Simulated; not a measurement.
Computed results, one entry a study.

**Surface bands of Ni(100), 11 layers**

The cell holds 11 atoms: 11 Ni. Its edges and angles: a = 2.489 Å, b = 2.489 Å, c = 35.600 Å, α = 90.0°, β = 90.0°, γ = 90.0°. Vacuum lies along c.

| Quantity | Value |
| --- | --- |
| method | plane-wave DFT, PBE, built-in PAW |
| program | unnamed code |
| settings of one run | cutoff 420 eV, 16×16×1 k-mesh, Fermi-Dirac occupations, smearing width 0.05 eV, collinear spin, surface Ni(100), 11 layers, starting moments 0.7 0.7 0.7 0.7 0.7 0.7 0.7 0.7 0.7 0.7 0.7 μB |
| cost | 3 runs, 12 min in all on 4 threads of Intel Xeon 6975P-C (Granite Rapids), shared host (the runs of this entry) |
| notes | The run is spin-polarised, with a total moment of 7.12 μB a cell (absolute 8.15). The program’s warnings: xc potential rough in thin density. The in-plane lattice is held at a typed value, so part of the relaxation answers the strain against the functional’s own lattice constant. Image-potential states are missing at this level, since the potential falls off too fast in the vacuum. |
| work function | 4.92 eV |
| surface-weighted level nearest the Fermi level at the zone centre | 0.18 eV |
| surface-weighted level nearest the Fermi level at M | -0.237 eV |
| surface-weighted level nearest the Fermi level at X | -0.113 eV |

22 levels at the symmetry points, from 3 eV under the Fermi level to 1.5 eV over it, pass the bound for weight on the outer layers; the nearest lies at -0.11 eV at X. Levels are listed where the outer two layers of both faces together hold 0.3 more of the projected weight than an even spread would give them (0.9 at most); these levels are without spin-orbit coupling; free-electron-like surface states are only partly caught by such projections, and levels that are merely confined by the slab can pass too.

[Hosts, paths, dates, database ids (printed as entryN), source tags and the programs' standing remarks are cut or masked in the printed files.]

[Maps of the electrostatic potential energy from the program leave out the sawtooth potential of an applied field or a dipole correction, so their vacuum need not be flat; planar profiles and work functions include it.]
